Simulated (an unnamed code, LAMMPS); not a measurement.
# Ionic liquid Pyr13+ triflate at 300 K (175 atoms): cheaper and dearer calculations compared, part 2 of 2

Aim: see how far forces, energy, pressure and gap of ionic liquid Pyr13+ triflate at 300 K (175 atoms) move when the settings change, and what each change costs. A setting counts as converged where the r.m.s. difference of forces stays under 1 % of the r.m.s. force.

unnamed code; Kohn-Sham DFT, PBE+D3(BJ), PAW (set soft_2), plane waves.

The cell: 45 C, 5 N, 90 H, 15 O, 5 S and 15 F. The network of contacts between molecules at the start is that of the classical potential that made the cell. The density was typed from a rule of thumb and may lie off the real one at this temperature. Only the Γ point is sampled, in a cell whose shortest periodic width is 12 Å.

So far. Step 10 (Cutoff 300 eV): Forces differ from the reference by 86 meV/Å r.m.s., 9.5 % of their size, far over a tolerance of 1 %; the energy by +152 meV/atom, the pressure by +0.69 GPa and the gap by -0.0099 eV. The setting is coarser than the default on purpose. Step 11 (Functional r2SCAN+D3(BJ) (500 eV)): Forces differ from the reference by 206 meV/Å r.m.s., 23 % of their size; the pressure by -2.1 GPa and the gap by +0.65 eV.

**13. The reference in detail**

With the settings judged, the reference run is read for its physics.

Length of the force by element:

| element | coordination | atoms | mean length of the force (eV/Å) | spread | least | most |
| --- | --- | --- | --- | --- | --- | --- |
| C | all | 45 | 1.92 | 0.924 | 0.428 | 4.30 |
| F | all | 15 | 0.816 | 0.284 | 0.355 | 1.38 |
| H | all | 90 | 1.01 | 0.545 | 0.206 | 2.79 |
| N | all | 5 | 2.16 | 0.626 | 1.50 | 3.27 |
| O | all | 15 | 1.33 | 0.475 | 0.520 | 2.15 |
| S | all | 5 | 2.71 | 0.587 | 1.80 | 3.48 |

Löwdin charges by element (they lack the spilled electrons, 0.043 e an atom on average):

| element | coordination | atoms | mean charge (e) | spread | least | most |
| --- | --- | --- | --- | --- | --- | --- |
| C | all | 45 | -0.170 | 0.295 | -0.475 | 0.644 |
| F | all | 15 | -0.230 | 0.0181 | -0.263 | -0.195 |
| H | all | 90 | 0.203 | 0.0198 | 0.146 | 0.246 |
| N | all | 5 | 0.123 | 0.0089 | 0.111 | 0.135 |
| O | all | 15 | -0.794 | 0.0096 | -0.811 | -0.769 |
| S | all | 5 | 2.31 | 0.0314 | 2.27 | 2.36 |

States in the cell by windows of 1 eV, zero at the Fermi level; the larger projections on atomic orbitals stand beside the total:

| from (eV) | to (eV) | total | C p | H s | F p | O p |
| --- | --- | --- | --- | --- | --- | --- |
| -10 | -9 | 34.7 | 9.6 | 6.6 | 6.4 | 0.3 |
| -9 | -8 | 20.9 | 5.5 | 2.0 | 9.6 | 0.1 |
| -8 | -7 | 28.9 | 10.9 | 4.4 | 1.8 | 3.5 |
| -7 | -6 | 20.6 | 11.6 | 5.0 | 0.7 | 0.4 |
| -6 | -5 | 72.3 | 18.0 | 7.7 | 24.2 | 12.2 |
| -5 | -4 | 62.2 | 22.1 | 10.6 | 21.9 | 3.2 |
| -4 | -3 | 47.5 | 26.2 | 9.6 | 7.9 | 1.0 |
| -3 | -2 | 54.0 | 21.1 | 12.4 | 0.5 | 18.0 |
| -2 | -1 | 31.3 | 2.9 | 1.0 | 1.8 | 23.3 |
| -1 | 0 | 10.0 | 0.1 | 0.0 | 0.0 | 9.8 |
| 0 | 1 | 0.5 | 0.0 | 0.0 | 0.0 | 0.5 |
| 1 | 4 | 0.0 | 0.0 | 0.0 | 0.0 | 0.0 |
| 4 | 5 | 4.9 | 0.7 | 1.8 | 0.1 | 0.0 |

The curve was stored every 0.10 eV, coarse against its broadening of 0.08 eV, so these counts are rough.

With fixed occupations the program's Fermi level is the highest filled level; weight inside the gap is the broadening of levels at its edges.

Between -26 and -10 eV lie 127 more states.

Not all projections were asked for or kept, so they needn't add up to the total.

The levels nearest the highest filled one (over half full), pooled over k-points and spins:

| level less the highest filled one (eV) | occupation |
| --- | --- |
| -0.994 | 2 |
| -0.408 | 2 |
| -0.204 | 2 |
| -0.137 | 2 |
| -0.0591 | 2 |
| 0 | 2 |
| 4.72 | 0 |
| 5.01 | 0 |
| 5.04 | 0 |
| 5.10 | 0 |
| 5.24 | 0 |
| 5.34 | 0 |

Valence density in the ac plane at fractional y = 0.070, with atoms of N and C and H and S and F and O within 0.2 Å of it. It is the smooth field of the valence electrons, not physical close to the nuclei.

Ten steps, logarithmic in the rise over the least value, from '0' (0.00 × 1e0 e/Å³) to '9' (7.74 × 1e0 e/Å³), each cell a mean:
```
0011110000000013331100000000000000
0001100000000025653211111100000000
0000000000000024554322345420000000
1110000000000013456544455421000001
2321000000000112467765333211221111
2210000000011223467864211112332111
1110000001234444345654321012332211
1110000001356665433445531001233321
1100000001245666543334542001355532
1000000000124555443222210012589752
0000000000012223343210000012589852
0000000000000001233100000001355431
0000000000000000011000000000111100
0000000023442100000000000000000000
0000000147985200000000000000000000
0000000148985200000000000000000000
2222100124653100000000000000011111
3444200012332211100000112100012233
3333100123444445431001244311134554
3211001234555678752001355321246665
4210001346655678752000123211245666
5200001234555444421000000000123456
3100000112233211100000000000111233
0001100000111100000000000000000001
```
Columns run along a (12.2 Å), rows up along c (12.2 Å). Atoms in or near the plane, at fractional coordinates: N at (0.56, 0.78), C at (0.41, 0.65), H at (0.72, 0.86), H at (0.47, 0.93), C at (0.93, 0.16), H at (0.98, 0.09), H at (0.70, 0.19), S at (0.34, 0.15), F at (0.30, 0.36), O at (0.88, 0.57).

ELF in the ac plane at fractional y = 0.070, with atoms of N and C and H and S and F and O within 0.2 Å of it. It is the smooth field of the valence electrons, not physical close to the nuclei.

Ten even steps from '0' (0.00 × 1e-1) to '9' (9.97 × 1e-1), each cell a mean:
```
0047751000000038983000000001100000
0024420000000289996100135410000000
0000000000000158875201599971000000
5530000000000012467543699950000002
8973000000000000366465356411342003
4431000001321111355574100014664101
0000000004887554225764320014543100
1100011006999646412458995000112321
0100000003677337743369997001356641
0000000000246666554215882015775762
0000000000146522588510110026876774
0000000000001001799830000014788863
0000000001100000587400000001345431
0000000245664200000000011000000000
0000000478787510000000012200000000
1244100378777400000000000000010000
3699600024542000000000000000011001
4899810001221013320000245300012212
4689500012454457763002799830135655
4222001345533676885003899930256335
7300014566622677885001588510366468
9820003454444456663000012000134799
9500000111123211100000000001001599
2003420000011000100001000023200134
```
Columns run along a (12.2 Å), rows up along c (12.2 Å). Atoms in or near the plane, at fractional coordinates: N at (0.56, 0.78), C at (0.41, 0.65), H at (0.72, 0.86), H at (0.47, 0.93), C at (0.93, 0.16), H at (0.98, 0.09), H at (0.70, 0.19), S at (0.34, 0.15), F at (0.30, 0.36), O at (0.88, 0.57).

Mean Löwdin charges: C -0.17, F -0.23, H +0.20, N +0.12, O -0.79, S +2.31 e (they miss 1.4 % of the electrons, so they add up to more than the cell's charge).

**14. Structure statistics**

These statistics describe the geometry on which the runs were made.

Density 1.27 g/cm³, 10.34 Å³ an atom.

g(r), total and by pair (bins of 0.2 Å):

| r (Å) | total | H-H | H-C | H-F | H-O | H-N | H-S |
| --- | --- | --- | --- | --- | --- | --- | --- |
| 1.00 | 2.27 | 0.00 | 8.60 | 0.00 | 0.00 | 0.00 | 0.00 |
| 1.20 | 1.29 | 0.00 | 4.91 | 0.00 | 0.00 | 0.00 | 0.00 |
| 1.40 | 1.08 | 0.00 | 0.00 | 0.00 | 0.00 | 0.00 | 0.00 |
| 1.60 | 0.71 | 0.58 | 0.00 | 0.00 | 0.00 | 0.00 | 0.00 |
| 1.80 | 0.80 | 2.76 | 0.00 | 0.00 | 0.00 | 0.00 | 0.00 |
| 2.00 | 0.49 | 0.26 | 0.76 | 0.00 | 0.00 | 7.55 | 0.00 |
| 2.20 | 1.58 | 1.22 | 3.15 | 0.11 | 0.00 | 8.56 | 0.00 |
| 2.40 | 1.27 | 1.84 | 0.64 | 0.63 | 1.11 | 0.00 | 0.00 |
| 2.60 | 1.33 | 1.75 | 1.60 | 0.39 | 1.64 | 0.47 | 0.00 |
| 2.80 | 0.91 | 0.91 | 1.13 | 0.83 | 1.57 | 1.85 | 0.41 |
| 3.00 | 0.99 | 1.20 | 0.87 | 0.88 | 1.31 | 1.60 | 0.70 |
| 3.20 | 0.85 | 0.80 | 1.08 | 0.74 | 0.84 | 0.46 | 1.08 |
| 3.40 | 0.95 | 0.94 | 1.23 | 0.73 | 0.83 | 0.98 | 1.94 |
| 3.60 | 0.75 | 1.02 | 0.66 | 0.93 | 0.83 | 0.00 | 0.49 |
| 3.80 | 0.92 | 1.08 | 0.61 | 0.81 | 0.88 | 0.11 | 1.56 |
| 4.00 | 0.89 | 0.99 | 0.99 | 0.74 | 0.96 | 0.59 | 1.82 |
| 4.20 | 0.94 | 0.99 | 1.03 | 0.90 | 1.02 | 1.28 | 1.28 |
| 4.40 | 0.94 | 0.89 | 0.83 | 0.93 | 1.27 | 1.08 | 1.15 |
| 4.60 | 1.02 | 1.03 | 0.89 | 1.30 | 1.44 | 0.74 | 0.98 |
| 4.80 | 1.01 | 0.92 | 0.98 | 1.06 | 1.42 | 0.63 | 1.23 |
| 5.00 | 1.04 | 0.92 | 1.06 | 1.09 | 1.15 | 0.83 | 1.09 |
| 5.20 | 1.02 | 0.94 | 0.91 | 1.21 | 1.04 | 0.35 | 1.49 |
| 5.40 | 0.97 | 0.80 | 0.88 | 1.32 | 1.19 | 0.94 | 0.94 |
| 5.60 | 1.08 | 0.82 | 0.97 | 1.35 | 1.26 | 1.44 | 1.33 |
| 5.80 | 1.06 | 1.02 | 0.97 | 1.12 | 1.48 | 0.90 | 1.15 |
| 6.00 | 1.00 | 0.97 | 0.91 | 1.26 | 0.84 | 1.11 | 1.37 |

Bonds by pair of elements; cutoffs follow the first minimum of g(r), held within bounds set by covalent radii, and pairs that aren't listed don't count as bonded:

| pair A-B | cutoff (Å) | bonds | mean length (Å) | spread (Å) | shortest (Å) | B about A | A about B |
| --- | --- | --- | --- | --- | --- | --- | --- |
| H-C | 1.34 | 90 | 1.09 | 0.029 | 1.03 | 1 | 2 |
| C-C | 1.85 | 25 | 1.52 | 0.037 | 1.46 | 1.11 | 1.11 |
| C-F | 1.62 | 15 | 1.37 | 0.021 | 1.33 | 0.333 | 1 |
| C-N | 1.79 | 20 | 1.51 | 0.033 | 1.45 | 0.444 | 4 |
| C-S | 2.21 | 5 | 1.83 | 0.037 | 1.78 | 0.111 | 1 |
| O-S | 1.88 | 15 | 1.46 | 0.016 | 1.43 | 1 | 3 |

How many atoms have how many bonded neighbours:

| element | mean | 1 | 4 |
| --- | --- | --- | --- |
| C | 4 | 0 | 45 |
| F | 1 | 15 | 0 |
| H | 1 | 90 | 0 |
| N | 4 | 0 | 5 |
| O | 1 | 15 | 0 |
| S | 4 | 0 | 5 |

Bond angles, per cent of each kind in bins of 5°:

| angle (°) | C-C-H | H-C-H | H-C-N | C-N-C | F-C-F |
| --- | --- | --- | --- | --- | --- |
| 95–100 | 1.9 | 1.7 | 4.4 | 0.0 | 0.0 |
| 100–105 | 9.5 | 16.7 | 11.1 | 20.0 | 33.3 |
| 105–110 | 29.5 | 35.0 | 44.4 | 30.0 | 66.7 |
| 110–115 | 45.7 | 35.0 | 37.8 | 43.3 | 0.0 |
| 115–120 | 12.4 | 11.7 | 2.2 | 6.7 | 0.0 |
| 120–125 | 1.0 | 0.0 | 0.0 | 0.0 | 0.0 |

Bond angles (no mean is given where the spread exceeds 20°):

| angle | count | mean (°) | spread (°) |
| --- | --- | --- | --- |
| C-C-H | 105 | 111 | 4.4 |
| H-C-H | 60 | 109 | 4.5 |
| H-C-N | 45 | 109 | 4 |
| C-N-C | 30 | 109 | 3.7 |
| F-C-F | 15 | 106 | 2.4 |

Rings of the network by King's shortest-path rule, up to 12 atoms, one path for each pair of neighbours; H, halogens, alkali and alkaline-earth atoms are left out, and the last column divides by all other atoms, bonded or not:

| ring size (atoms) | rings | per network atom |
| --- | --- | --- |
| 5 | 5 | 0.071 |

By these cutoffs all C atoms have 4, all F atoms have 1, all H atoms have 1 and all N atoms have 4 bonded neighbours. The C-C-H angle averages 111° with a spread of 4°. All rings counted have 5 atoms.

A closer look about C89, which bears the longest force: 11 atoms, nearest first, numbered in the order of the input, with positions taken from that point.

| atom | x | y | z | distance (Å) | bonds | Löwdin charge (e) | Fx | Fy | Fz (eV/Å) |
| --- | --- | --- | --- | --- | --- | --- | --- | --- | --- |
| C89 | 0.00 | 0.00 | 0.00 | 0.00 | 4 | -0.28 | 2.67 | -2.21 | -2.56 |
| H106 | -0.37 | 0.96 | -0.03 | 1.03 | 1 | 0.22 | -0.85 | 2.31 | -0.35 |
| H105 | 0.31 | -0.37 | -1.05 | 1.15 | 1 | 0.19 | -0.15 | 1.12 | 1.08 |
| C88 | -0.99 | -1.00 | 0.43 | 1.47 | 4 | -0.26 | -2.60 | -0.33 | 1.93 |
| C90 | 1.22 | -0.09 | 0.91 | 1.53 | 4 | -0.17 | 0.45 | -0.47 | -0.82 |
| H103 | -1.90 | -0.41 | 0.81 | 2.10 | 1 | 0.15 | 0.84 | -0.82 | 0.33 |
| H104 | -1.47 | -1.55 | -0.40 | 2.17 | 1 | 0.22 | 0.73 | -0.40 | 0.36 |
| H108 | 1.51 | 0.88 | 1.31 | 2.18 | 1 | 0.23 | 0.30 | 0.04 | 0.10 |
| H107 | 2.08 | -0.60 | 0.42 | 2.21 | 1 | 0.21 | -0.39 | 0.46 | 0.24 |
| N85 | 0.80 | -0.97 | 2.03 | 2.39 | 4 | 0.13 | 0.72 | 0.67 | 2.00 |
| C87 | -0.28 | -1.86 | 1.56 | 2.44 | 4 | -0.17 | -1.23 | 0.34 | -1.10 |

The column of bonds counts only the pairs H-C within 1.34 Å, C-C within 1.85 Å, C-F within 1.62 Å, C-N within 1.79 Å, C-S within 2.21 Å, O-S within 1.88 Å; other neighbours, such as metal atoms beside each other in a compound, aren't counted, and periodic images can show an atom twice.

**15. Outcome**

```yaml
free_energy_per_atom: -227.3833 eV/atom
pressure: 1.597 GPa
r_m_s_force_component: 0.9026 eV/Å
spacing_of_highest_filled_and_lowest_empty_level: 4.72 eV
wall_time_of_the_9_dft_runs: 8.7 min
```

No finished run tests a higher cutoff or a denser k-mesh on its own, so convergence there is open. Of the numerical variants, support functions low (0.61 %) stays within 1 % of the reference; cutoff 300 eV (9.5 %) and cutoff 200 eV (58 %) lie over 1 %. Among the changes of functional, dispersion, potentials or spin set against this reference that can be judged, functional PBE0+D3(BJ) moves the forces most, by 322 meV/Å r.m.s. (36 %). Left aside here: spin polarised (0.015 meV/Å). At 175 atoms the run with support functions low takes roughly 5.4 times the time of plane waves (whose run also made extra analyses, so the like-for-like ratio is larger), in 13 SCF cycles against 10. Differences between support functions and plane waves include what basis error the plane-wave run still has. The gap changes by +2.44 eV with PBE0 (besides, the parameters of the dispersion term change with the functional).

The highest filled and lowest empty levels differ by 4.72 eV (at Γ alone); a semilocal functional tends to put such gaps too low. In a disordered cell it changes from sample to sample and from frame to frame. Counting bonds as in the table, all C atoms have 4, all F atoms have 1, all H atoms have 1 and all N atoms have 4 bonded neighbours.

**Limits.** In the spin-polarised runs the search for a state of lower energy was switched off. The force components of 0.90 eV/Å r.m.s. hold both thermal displacement and the mismatch between the potential that made the cell and DFT, above all in bond lengths inside molecules. The pressure of 1.6 GPa is that of one thermal frame, in which the classical model's bond lengths enter as well as the volume, without the kinetic term and with the strain of bonds inside molecules.

Wall times in the study that this comes from, which may hold more runs than are used here (H18C9SNO3F3, 175 atoms), on shared hosts:

| program | run | level | k-mesh | cutoff | hardware | wall time |
| --- | --- | --- | --- | --- | --- | --- |
| unnamed code | SCF and DOS | PBE+D3(BJ) | 1×1×1 | 420 eV | 8 threads of Arm Neoverse V2 | 16 s |
| unnamed code | SCF and DOS | PBE+D3(BJ), low-accuracy support functions | 1×1×1 | 420 eV | 8 threads of Arm Neoverse V2 | 88 s |
| unnamed code | SCF and DOS | PBE0+D3(BJ) | 1×1×1 | 420 eV | 8 threads of Arm Neoverse V2 | 4.4 min |
| unnamed code | SCF and DOS | PBE+D3(BJ) | 1×1×1 | 1050 eV | 8 threads of Arm Neoverse V2 | 65 s |
| unnamed code | SCF and DOS (altered settings) | PBE+D3(BJ) | 1×1×1 | 200 eV | 8 threads of Arm Neoverse V2 | 7.5 s |
| unnamed code | SCF and DOS | PBEsol+D3(BJ) | 1×1×1 | 420 eV | 8 threads of Arm Neoverse V2 | 15 s |
| unnamed code | SCF and DOS | PBE+D3(BJ), spin-polarised | 1×1×1 | 420 eV | 8 threads of Arm Neoverse V2 | 18 s |
| unnamed code | SCF and DOS (altered settings) | PBE+D3(BJ) | 1×1×1 | 300 eV | 8 threads of Arm Neoverse V2 | 11 s |
| unnamed code | SCF and DOS | r2SCAN+D3(BJ) | 1×1×1 | 500 eV | 8 threads of Arm Neoverse V2 | 35 s |

[Logs are printed without paths, hosts, clocks, repeated set-up lines and the standing remarks that a program may print on its own settings, such as how far it seeks lower states.]

[Hosts, paths, dates, database ids (printed as entryN), source tags and the programs' standing remarks are cut or masked in the printed files.]
